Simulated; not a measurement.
## SnO (model cell, started as wurtzite): phonons and vibrational spectra

How does SnO (model cell, started as wurtzite) vibrate, and is this structure a minimum?

Method: DFT PBEsol, scalar-relativistic, plane waves, PAW.

The structure was built from a prototype and need not be the compound's stable phase.

**1. Starting point**

The structure is hexagonal, space group P6_3mc (No. 186). The conventional cell has a = 3.838 Å, b = 3.838 Å, c = 6.267 Å, α = 90.00°, β = 90.00°, γ = 120.00°. Nearest to Sn lie 4 O at 2.35 Å. Nearest to O lie 4 Sn at 2.35 Å. Farther neighbours and most contacts between anions are not listed.

**2. Relaxation**

Harmonic phonons are second derivatives at a point where the forces vanish, and they are wanted at zero stress, so atoms and cell are relaxed first.

Contents of input.yaml:

```yaml
crystal:
  lattice:
    - [3.83753, 0.0, 0.0]
    - [-1.91877, 3.3234, 0.0]
    - [0.0, 0.0, 6.26669]
  atoms:
    - { symbol: Sn, position: [0.333333, 0.666667, 0.0] }
    - { symbol: Sn, position: [0.666667, 0.333333, 0.5] }
    - { symbol: O, position: [0.333333, 0.666667, 0.375] }
    - { symbol: O, position: [0.666667, 0.333333, 0.875] }
kpoints:
  mp_grid: { grid: [9, 9, 4] }
hamiltonian:
  xc: pbesol
scf:
  occupations: { method: gaussian, width: 0.02 }
output:
  forces: true
  stress: true
  eigenvalues: true
relax:
  adjacent_minimum: "off"
  f_tol: 0.005
  max_steps: 80
  cell: { stress_tol: 0.05 }
```

Run with:

```
> dft run input.yaml --threads 4 --pin off --max-ram 7168MiB --backend cpu --events-out ev --progress --plain --runs-dir out
```

Numbers of over 12 decimals in the logs are rounded to 6 here.

Log:

```text
Warning: the atoms were moved onto the symmetric positions of the space group found under crystal.symmetry.tolerance 1.0e-5 (fractional; no operation is sought that the atoms, as they stand in a round, miss by more than twice it, and no atom is moved by as much as it), and the run uses the moved positions. Before a round's move an operation carried an atom to 3.84e-6 Å from where it should land, the largest such dist [...]
Engine: dft, aarch64-unknown-linux-gnu
Pseudopotentials: kind: paw
Pseudopotential: Sn, paw, valence charge 14, recommended cutoff 420 eV (normal), Sn.paw
Pseudopotential: O, paw, valence charge 6, recommended cutoff 420 eV (normal), O.paw
Functional definition: PBEsol
  exchange = pbesol_x
  correlation = pbesol_c
Crystal: 4 atoms, lattice volume = 79.923 Å³
Basis set: ecut = 420 eV, 1545 PW (Γ), exchange–correlation on 54×54×90 points (8 copies of the dense FFT grid, shifted against one another)
Bands: 24, of which v1, the nominal top of the filled ones, is band 20 counted from 1 (19 counted from 0)
Symmetry: 12 space group operations
Space group: P63mc (ITA 186), of the structure as read, at distance tolerance 4.3e-5 Å
k-points: 36 of 324 (time reversal used)
Non-local potential: Sn, projectors of the file, l = 0: 2, l = 1: 2, l = 2: 2, l = 3: 2
Non-local potential: O, projectors of the file, l = 0: 2, l = 1: 2, l = 2: 1
PAW form: soft (Blöchl's): semilocal exchange-correlation on the pseudo side does not see the compensation charge
PAW frozen core: Sn, regenerated for the run's functional, and the local potential with it (the file was generated under x = pbe(κ = 0.804, μ = 0.219515), c = pbe(β = 0.066725))
PAW frozen core: O, regenerated for the run's functional, and the local potential with it (the file was generated under x = pbe(κ = 0.804, μ = 0.219515), c = pbe(β = 0.066725))
PAW one-centre angular grid: Sn, 590 points (default); XC on 64 Gauss nodes
PAW one-centre angular grid: O, 110 points (default); XC on 64 Gauss nodes
Initial density: superposition of atomic densities (neutral atoms: chi_scale 0, normalization atom), corrected by the library's trained network
Initial wavefunctions: pseudopotential atomic-orbital guess
Functional: x = pbesol(κ = 0.804, μ = 0.123457), c = pbesol(β = 0.046)
SCF iter   1: F=—  HF=-13019.598042 eV  |F-HF|=—  |Δ(HF+E_count)|=         —  Δρ=2.23e-2  dr2=4.09e-1  ethr=1.77e-3  ⟨swp⟩=6.2  Hψ=4074  notcnv=0
preconditioner: auto → Resta (q_TF=auto, 2.431 Å⁻¹)  ε∞=3.4  [insulator: Δε(μ)=0.852 eV  Ē_g=16.942 eV  σ=0.020 eV  W_gap=1.00  n_scr=22 (ndim 8)  ℏωp=26.3 eV  f_vac=0.032  D(μ)=0.00/eV (n_scr^D=0)  ε∞_Penn≈3.4]
SCF iter   2: F=—  HF=-13019.548915 eV  |F-HF|=—  |Δ(HF+E_count)|=   4.91e-2  Δρ=1.50e-2  dr2=1.47e-1  ethr=1.02e-3  ⟨swp⟩=2.0  Hψ=1652  notcnv=0
SCF iter   3: F=—  HF=-13019.519335 eV  |F-HF|=—  |Δ(HF+E_count)|=   2.96e-2  Δρ=1.46e-3  dr2=1.14e-3  ethr=3.68e-4  ⟨swp⟩=2.1  Hψ=1226  notcnv=0
SCF iter   4: F=—  HF=-13019.519283 eV  |F-HF|=—  |Δ(HF+E_count)|=   5.24e-5  Δρ=3.86e-4  dr2=1.75e-4  ethr=2.84e-6  ⟨swp⟩=2.0  Hψ=1729  notcnv=0
SCF iter   5: F=—  HF=-13019.519259 eV  |F-HF|=—  |Δ(HF+E_count)|=   2.39e-5  Δρ=1.15e-4  dr2=1.13e-5  ethr=4.38e-7  ⟨swp⟩=2.1  Hψ=1503  notcnv=0
SCF iter   6: F=—  HF=-13019.519266 eV  |F-HF|=—  |Δ(HF+E_count)|=   6.83e-6  Δρ=2.94e-5  dr2=6.75e-7  ethr=2.82e-8  ⟨swp⟩=2.0  Hψ=1584  notcnv=0
SCF iter   7: F=—  HF=-13019.519266 eV  |F-HF|=—  |Δ(HF+E_count)|=   3.88e-7  Δρ=1.07e-5  dr2=1.27e-7  ethr=2.50e-10  ⟨swp⟩=6.1  Hψ=3897  notcnv=0
SCF iter   8: F=-13019.519266 eV  HF=-13019.519266 eV  |F-HF|=4.47e-9  |Δ(HF+E_count)|=   7.97e-9  Δρ=2.53e-6  dr2=6.75e-9  ethr=2.50e-10  ⟨swp⟩=5.0  Hψ=2916  notcnv=0
SCF 1 converged in 8 iterations: F = -13019.519266 eV  dr2 = 6.75e-9
  greatest PAW one-centre occupation: 0.993 electrons in one spin orbital (limit 2), on the Sn atom at site 1 (counted from 0), in its partial waves of l = 2
relax step   1: F+E_penalty+E_count = -13019.51926612 eV  Δ(F+E_penalty+E_count) = +0.000e0 eV  max|allowed force component| = 5.280e-2 eV/Å  Δτ_max = 0.0000 Å  P = -0.904 GPa  Ω = 79.923 Å³  (8 SCF iters, dr2 threshold 1.00e-7 eV, accepted)
Crystal: 4 atoms, lattice volume = 78.642 Å³
Initial density: handed on by an earlier stage of this run
Initial wavefunctions: those handed on with the density
iter 1 solved again at ethr=9.50e-7 eV; its pass at ethr=3.10e-3 eV (dr2=3.80e-4 eV) is discarded
SCF iter   1: F=—  HF=-13019.525840 eV  |F-HF|=—  |Δ(HF+E_count)|=         —  Δρ=6.71e-4  dr2=2.88e-4  ethr=9.50e-7  ⟨swp⟩=2.6  Hψ=5248  notcnv=0
preconditioner: auto → Resta (q_TF=auto, 2.438 Å⁻¹)  ε∞=3.4  [insulator: Δε(μ)=0.946 eV  Ē_g=17.063 eV  σ=0.020 eV  W_gap=1.00  n_scr=22 (ndim 8)  ℏωp=26.5 eV  f_vac=0.026  D(μ)=0.00/eV (n_scr^D=0)  ε∞_Penn≈3.4]
SCF iter   2: F=—  HF=-13019.525785 eV  |F-HF|=—  |Δ(HF+E_count)|=   5.54e-5  Δρ=3.00e-4  dr2=7.69e-5  ethr=7.19e-7  ⟨swp⟩=2.1  Hψ=1587  notcnv=0
SCF iter   3: F=—  HF=-13019.525775 eV  |F-HF|=—  |Δ(HF+E_count)|=   9.66e-6  Δρ=2.71e-4  dr2=4.88e-5  ethr=1.92e-7  ⟨swp⟩=2.2  Hψ=1194  notcnv=0
SCF iter   4: F=—  HF=-13019.525766 eV  |F-HF|=—  |Δ(HF+E_count)|=   9.18e-6  Δρ=4.34e-5  dr2=1.48e-6  ethr=1.22e-7  ⟨swp⟩=2.0  Hψ=1092  notcnv=0
SCF iter   5: F=-13019.525766 eV  HF=-13019.525766 eV  |F-HF|=6.91e-8  |Δ(HF+E_count)|=   8.67e-8  Δρ=1.27e-5  dr2=1.24e-7  ethr=1.00e-9  ⟨swp⟩=6.1  Hψ=3765  notcnv=0
SCF 2 converged in 5 iterations: F = -13019.525766 eV  dr2 = 1.24e-7
  greatest PAW one-centre occupation: 0.993 electrons in one spin orbital (limit 2), on the Sn atom at site 0 (counted from 0), in its partial waves of l = 2
relax step   2: F+E_penalty+E_count = -13019.52576603 eV  Δ(F+E_penalty+E_count) = -6.500e-3 eV  max|allowed force component| = 4.285e-2 eV/Å  Δτ_max = 0.0016 Å  P = +0.300 GPa  Ω = 78.642 Å³  energy of the carried Pulay correction = +2.981e-3 eV  (5 SCF iters, dr2 threshold 4.00e-7 eV, accepted)
Crystal: 4 atoms, lattice volume = 78.831 Å³
iter 1 solved again at ethr=3.56e-7 eV; its pass at ethr=3.10e-3 eV (dr2=1.43e-4 eV) is discarded
SCF iter   1: F=—  HF=-13019.526297 eV  |F-HF|=—  |Δ(HF+E_count)|=         —  Δρ=3.47e-4  dr2=1.15e-4  ethr=3.56e-7  ⟨swp⟩=2.0  Hψ=4725  notcnv=0
preconditioner: auto → Resta (q_TF=auto, 2.437 Å⁻¹)  ε∞=3.4  [insulator: Δε(μ)=0.958 eV  Ē_g=17.050 eV  σ=0.020 eV  W_gap=1.00  n_scr=22 (ndim 8)  ℏωp=26.5 eV  f_vac=0.028  D(μ)=0.00/eV (n_scr^D=0)  ε∞_Penn≈3.4]
SCF iter   2: F=—  HF=-13019.526271 eV  |F-HF|=—  |Δ(HF+E_count)|=   2.64e-5  Δρ=1.56e-4  dr2=2.25e-5  ethr=2.88e-7  ⟨swp⟩=2.5  Hψ=1598  notcnv=0
[...]
relax step   6: F+E_penalty+E_count = -13019.59234806 eV  Δ(F+E_penalty+E_count) = -4.541e-2 eV  max|allowed force component| = 1.636e-1 eV/Å  Δτ_max = 0.0394 Å  P = -0.841 GPa  Ω = 79.672 Å³  energy of the carried Pulay correction = +5.803e-4 eV  (6 SCF iters, dr2 threshold 4.00e-7 eV, accepted)
relax step   7: F+E_penalty+E_count = -13019.61223183 eV  Δ(F+E_penalty+E_count) = -1.988e-2 eV  max|allowed force component| = 6.470e-3 eV/Å  Δτ_max = 0.0555 Å  P = +0.517 GPa  Ω = 77.087 Å³  energy of the carried Pulay correction = +6.665e-3 eV  (6 SCF iters, dr2 threshold 4.00e-7 eV, accepted)
relax step   8: F+E_penalty+E_count = -13019.61234988 eV  Δ(F+E_penalty+E_count) = -1.180e-4 eV  max|allowed force component| = 5.350e-4 eV/Å  Δτ_max = 0.0106 Å  P = -0.011 GPa  Ω = 77.782 Å³  energy of the carried Pulay correction = +5.010e-3 eV  (5 SCF iters, dr2 threshold 4.00e-7 eV, accepted)
relax step   9: F+E_penalty+E_count = -13019.61244784 eV  Δ(F+E_penalty+E_count) = -9.796e-5 eV  max|allowed force component| = 7.732e-3 eV/Å  Δτ_max = 0.0040 Å  P = +0.162 GPa  Ω = 77.682 Å³  energy of the carried Pulay correction = +5.247e-3 eV  (8 SCF iters, rejected (line search))
relax step  10: F+E_penalty+E_count = -13019.61235851 eV  Δ(F+E_penalty+E_count) = -8.633e-6 eV  max|allowed force component| = 2.016e-3 eV/Å  Δτ_max = 0.0011 Å  P = -0.004 GPa  Ω = 77.791 Å³  energy of the carried Pulay correction = +4.989e-3 eV  (7 SCF iters, accepted)
relax step  11: F+E_penalty+E_count = -13019.62972974 eV  Δ(F+E_penalty+E_count) = -1.737e-2 eV  max|allowed force component| = 1.003e-3 eV/Å  Δτ_max = 0.0000 Å  P = +0.241 GPa  Ω = 77.791 Å³  stress off target by 4.88e-1 GPa  SCF on the basis re-selected at this cell (its energy is not comparable with the rows above)  (7 SCF iters)
relax step  12: F+E_penalty+E_count = -13019.63167818 eV  Δ(F+E_penalty+E_count) = -1.948e-3 eV  max|allowed force component| = 1.028e-4 eV/Å  Δτ_max = 0.0076 Å  P = +0.049 GPa  Ω = 77.927 Å³  energy of the carried Pulay correction = -1.140e-4 eV  (5 SCF iters, dr2 threshold 4.00e-7 eV, accepted)
relax step  13: F+E_penalty+E_count = -13019.63156141 eV  Δ(F+E_penalty+E_count) = +1.168e-4 eV  max|allowed force component| = 2.043e-4 eV/Å  Δτ_max = 0.0002 Å  P = -0.011 GPa  Ω = 77.992 Å³  energy of the carried Pulay correction = -2.504e-4 eV  (5 SCF iters, dr2 threshold 1.21e-8 eV, accepted)
relax step  14: F+E_penalty+E_count = -13019.63213345 eV  Δ(F+E_penalty+E_count) = -5.720e-4 eV  max|allowed force component| = 6.356e-4 eV/Å  Δτ_max = 0.0000 Å  P = -0.005 GPa  Ω = 77.992 Å³  stress off target by 5.68e-2 GPa  SCF on the basis re-selected at this cell (its energy is not comparable with the rows above)  (6 SCF iters)
relax step  15: F+E_penalty+E_count = -13019.63222575 eV  Δ(F+E_penalty+E_count) = -9.230e-5 eV  max|allowed force component| = 3.303e-4 eV/Å  Δτ_max = 0.0012 Å  P = +0.003 GPa  Ω = 77.972 Å³  energy of the carried Pulay correction = +6.965e-5 eV  (6 SCF iters, dr2 threshold 8.07e-9 eV, accepted)
iter 1 solved again at ethr=1.83e-7 eV; its pass at ethr=3.10e-3 eV (dr2=7.30e-5 eV) is discarded
SCF iter   1: F=—  HF=-13019.632167 eV  |F-HF|=—  |Δ(HF+E_count)|=         —  Δρ=2.84e-5  dr2=1.88e-8  ethr=1.83e-7  ⟨swp⟩=3.0  Hψ=6205  notcnv=0
eigensolver tolerance schedule: the retry pair's looser diagonalisation over-reported the residual by 3875.65 of it (diagonalisation noise at 0.30 of the residual, at the tolerance the schedule requests for it); recorded, not acted on — ethr = c·dr2/N_el stays at c = 1.0e-1
preconditioner: auto → Resta (q_TF=auto, 2.441 Å⁻¹)  ε∞=3.4  [insulator: Δε(μ)=1.135 eV  Ē_g=17.130 eV  σ=0.020 eV  W_gap=1.00  n_scr=22 (ndim 8)  ℏωp=26.6 eV  f_vac=0.058  D(μ)=0.00/eV (n_scr^D=0)  ε∞_Penn≈3.4]
SCF iter   2: F=—  HF=-13019.632181 eV  |F-HF|=—  |Δ(HF+E_count)|=   1.49e-5  Δρ=1.51e-5  dr2=2.11e-8  ethr=4.71e-11  ⟨swp⟩=3.6  Hψ=1893  notcnv=0
SCF iter   3: F=—  HF=-13019.632182 eV  |F-HF|=—  |Δ(HF+E_count)|=   9.74e-7  Δρ=8.65e-6  dr2=2.90e-9  ethr=4.71e-11  ⟨swp⟩=2.0  Hψ=1187  notcnv=0
SCF iter   4: F=—  HF=-13019.632183 eV  |F-HF|=—  |Δ(HF+E_count)|=   4.63e-7  Δρ=3.23e-6  dr2=1.63e-9  ethr=7.24e-12  ⟨swp⟩=1.0  Hψ=864  notcnv=0
SCF iter   5: F=—  HF=-13019.632183 eV  |F-HF|=—  |Δ(HF+E_count)|=   5.87e-8  Δρ=7.59e-7  dr2=2.79e-10  ethr=4.07e-12  ⟨swp⟩=1.4  Hψ=881  notcnv=0
SCF iter   6: F=-13019.632183 eV  HF=-13019.632183 eV  |F-HF|=1.46e-11  |Δ(HF+E_count)|=   1.49e-9  Δρ=2.02e-7  dr2=2.99e-11  ethr=1.00e-12  ⟨swp⟩=4.3  Hψ=3297  notcnv=0
SCF 16 converged in 6 iterations: F = -13019.632183 eV  dr2 = 2.99e-11
relax step  16: F+E_penalty+E_count = -13019.63218293 eV  Δ(F+E_penalty+E_count) = +4.282e-5 eV  max|allowed force component| = 3.658e-4 eV/Å  Δτ_max = 0.0000 Å  P = +0.002 GPa  Ω = 77.972 Å³  stress off target by 3.54e-3 GPa  SCF on the basis re-selected at this cell (its energy is not comparable with the rows above)  (6 SCF iters)
basis re-selected at this cell: Δ(F+E_penalty+E_count) = +4.282e-5 eV, ΔP = -0.001 GPa vs the last step (what re-selecting the basis moved, of the pressure what is left beyond the Pulay correction that the steps carried, after the strain that the cell walked since its last selection, with what the two solves' SCF thresholds leave and, on support functions, any second-order correction that the steps lacked; it is no m [...]
SCF converged after 6 iterations
Free energy (F): -13019.632183 eV
Harris-Foulkes:  -13019.632183 eV  (|F-HF|=1.46e-11)
Internal energy: -13019.632183 eV  (E = F + TS)
E sigma→0 (E₀):  -13019.632183 eV
Fermi energy:    9.011293 eV
--- Per-component energies (eV) ---
  E_band       = -231.655306
  E_kinetic    = 717.627387
  E_local      = -2671.002649  (includes V_loc(G=0)·N_el)
  E_nonlocal   = 34.403723
  E_hartree    = 1418.278529
  E_xc         = -905.341481
  E_vxc        = -381.427065  (∫ρ·V_xc dr)
  E_paw        = -8426.457851  (= ΣΔE_a)
  E_vpaw       = -767.818532  (= ΣTr[D̂ρ^β])
  E_aug_tail   = 0.004638  (compensation charges beyond the density's cutoff)
  E_ewald      = -3187.784735
  E_core_change = 0.640255  (= ΣΔE_core)
  E_smearing   = -0.000000  (= −TS)
  E_closure    = 0.000000  (closes the sum)
  Σ components = -13019.632183   (vs F -13019.632183, Δ=0.00e0)
--- Forces (eV/Å), atoms counted from 1 ---
  atom   1  Sn     0.00000000    -0.00000000    -0.00036606
  atom   2  Sn    -0.00000000     0.00000000    -0.00036606
  atom   3  O      0.00000000    -0.00000000     0.00036549
  atom   4  O      0.00000000     0.00000000     0.00036549
  max |Σ_I F_I| component: 1.15e-6 eV/Å
--- Stress (GPa, compression-positive) ---
        0.003542      -0.000000      -0.000000
       -0.000000       0.003542       0.000000
       -0.000000       0.000000      -0.001792
  P = ⅓ Tr σ = 0.0018 GPa (0.018 kbar)
--- Band table (eV; the first three rows and the last of 36) ---
  k-point 0: bands = [... 16 lower, 4.9177, 4.9548, 4.9548, 5.3138, 11.6651, 12.0545, 12.0545, 12.9614]
  k-point 1: bands = [... 16 lower, 4.8395, 4.8395, 5.5388, 5.8087, 11.3794, 12.0474, 12.0474, 12.6824]
  k-point 2: bands = [... 16 lower, 4.5459, 4.5459, 6.2620, 6.2620, 11.7097, 11.7097, 12.2322, 12.2322]
  k-point 35: bands = [... 16 lower, 4.7384, 4.7384, 8.4438, 8.4438, 9.7071, 9.7071, 10.8656, 10.8656]
--- Relaxed structure (13 steps of the walk, 12 accepted, 3 SCFs on fresh bases) ---
  F+E_penalty+E_count = -13019.63218293 eV   max|allowed force component| = 3.658e-4 eV/Å   (the final SCF, on the basis selected at the relaxed cell)
  cell:  # Å, volume = 77.9724 Å³
    - [4.087130, 3.074510592662034e-6, 3.421710907657472e-17]
    - [-2.043568, 3.539557, -2.030453383913029e-17]
    - [5.587656207140688e-17, -6.026381552098577e-18, 5.389808]
  atoms:
    - { symbol: Sn, position: [0.333333, 0.666667, -0.016316] }
    - { symbol: Sn, position: [0.666667, 0.333333, 0.483684] }
    - { symbol: O, position: [0.333333, 0.666667, 0.391316] }
    - { symbol: O, position: [0.666667, 0.333333, 0.891316] }
```

Wall time 24 s (4 threads of Arm Neoverse V2, shared host); peak memory 0.45 GiB; 91 s of CPU time.

Step by step:

| step | energy less that of the first step (eV) | largest force component (eV/Å) | pressure (GPa) | volume (Å³) |
| --- | --- | --- | --- | --- |
| 1 | 0.0000 | 0.0528 | -0.90 | 79.92 |
| 2 | -0.0065 | 0.0428 | 0.30 | 78.64 |
| 3 | -0.0070 | 0.0350 | 0.13 | 78.83 |
| 4 | -0.0179 | 0.0806 | -1.49 | 80.85 |
| 5 | -0.0277 | 0.3029 | -1.58 | 81.52 |
| 6 | -0.0731 | 0.1636 | -0.84 | 79.67 |
| 7 | -0.0930 | 0.0065 | 0.52 | 77.09 |
| 8 | -0.0931 | 0.0005 | -0.01 | 77.78 |
| 9 | -0.0932 | 0.0077 | 0.16 | 77.68 |
| 10 | -0.0931 | 0.0020 | 0.00 | 77.79 |
| 11* | -0.1105 | 0.0010 | 0.24 | 77.79 |
| 12 | -0.1124 | 0.0001 | 0.05 | 77.93 |
| 13 | -0.1123 | 0.0002 | -0.01 | 77.99 |
| 14* | -0.1129 | 0.0006 | -0.01 | 77.99 |
| 15 | -0.1130 | 0.0003 | 0.00 | 77.97 |
| 16* | -0.1129 | 0.0004 | 0.00 | 77.97 |

Relaxation steps marked * repeat the geometry before them on a plane-wave basis chosen anew for their cell, so energy and pressure can jump there. Relaxation step 9 was tried and not accepted.

Forces are held to the 12 operations that the run works with; a distortion that breaks them can't arise in this run.

| cell as run | before | after | change |
| --- | --- | --- | --- |
| a (Å) | 3.838 | 4.087 | +6.5 % |
| b (Å) | 3.838 | 4.087 | +6.5 % |
| c (Å) | 6.267 | 5.390 | -14.0 % |
| volume (Å³/atom) | 19.98 | 19.49 | -2.4 % |

The atoms that moved most (Å, as changes of fractional coordinates times the final cell):

| atom | dx | dy | dz | length |
| --- | --- | --- | --- | --- |
| O4 | 0.000 | 0.000 | 0.088 | 0.088 |
| Sn1 | 0.000 | 0.000 | -0.088 | 0.088 |
| Sn2 | 0.000 | 0.000 | -0.088 | 0.088 |
| O3 | 0.000 | 0.000 | 0.088 | 0.088 |

This step gave:

```yaml
pressure: 0.001764 GPa
gap_on_the_k_mesh: 1.135 eV
volume_per_atom: 19.49 Å³
direct_gap_on_mesh: 1.263 eV
```

In this step the volume went from 19.98 to 19.49 Å³/atom.

**3. Relaxing to small forces for the phonons**

Phonons need a cell at rest on their own settings, so the relaxation is repeated with tight tolerances on forces and stress, using the mesh and the filling of the phonon run that follows.

Contents of input.yaml:

```yaml
crystal:
  lattice:
    - [4.0871304594, 3.0745e-06, 0.0]
    - [-2.0435678923, 3.5395572692, 0.0]
    - [0.0, 0.0, 5.3898076816]
  atoms:
    - { symbol: Sn, position: [0.3333333333, 0.6666666667, -0.0163155363] }
    - { symbol: Sn, position: [0.6666666667, 0.3333333333, 0.4836844637] }
    - { symbol: O, position: [0.3333333333, 0.6666666667, 0.3913155363] }
    - { symbol: O, position: [0.6666666667, 0.3333333333, 0.8913155363] }
kpoints:
  mp_grid: { grid: [9, 9, 4] }
hamiltonian:
  xc: pbesol
scf:
  occupations: { method: fixed }
output:
  forces: true
  stress: true
  eigenvalues: true
relax:
  adjacent_minimum: "off"
  f_tol: 0.001
  max_steps: 60
  cell: { stress_tol: 0.01 }
```

Log:

```text
[...]
Crystal: 4 atoms, lattice volume = 77.972 Å³
Basis set: ecut = 420 eV, 1555 PW (Γ), exchange–correlation on 60×60×80 points (8 copies of the dense FFT grid, shifted against one another)
Bands: 24, of which v1, the nominal top of the filled ones, is band 20 counted from 1 (19 counted from 0)
Symmetry: 12 space group operations
[...]
k-points: 36 of 324 (time reversal used)
[...]
--- Relaxed structure (1 steps of the walk, 1 accepted, 1 SCFs on fresh bases) ---
[...]
cell:  # Å, volume = 77.9724 Å³
    - [4.087130, 3.0745028267290246e-6, 0.0]
    - [-2.043568, 3.539557, 0.0]
    - [0.0, 0.0, 5.3898076816]
  atoms:
    - { symbol: Sn, position: [0.333333, 0.666667, -0.016316] }
    - { symbol: Sn, position: [0.666667, 0.333333, 0.483684] }
    - { symbol: O, position: [0.333333, 0.666667, 0.391316] }
    - { symbol: O, position: [0.666667, 0.333333, 0.891316] }
[key lines of the parts left out:]
SCF converged after 7 iterations
Free energy (F): -13019.632183 eV
Fermi energy:    8.443768 eV
P = ⅓ Tr σ = 0.0018 GPa (0.018 kbar)
```

Wall time 3.2 s (4 threads); peak memory 0.44 GiB; 12 s of CPU time.

Little changed from the start: no atom moved by 0.005 Å and no cell edge by 0.1 %.

This step gave:

| Quantity | Value |
| --- | --- |
| pressure | 0.001763 GPa |

The largest force component left is 0.37 meV/Å and the pressure is 0.002 GPa, within the tolerances set. The cell now holds 19.49 Å³/atom.

(Continued in part 2 of 3.)

[Logs are printed without paths, hosts, clocks, repeated set-up lines and the standing remarks that a program may print on its own settings, such as how far it seeks lower states.]

[Hosts, paths, dates, database ids (printed as entryN), source tags and the programs' standing remarks are cut or masked in the printed files.]
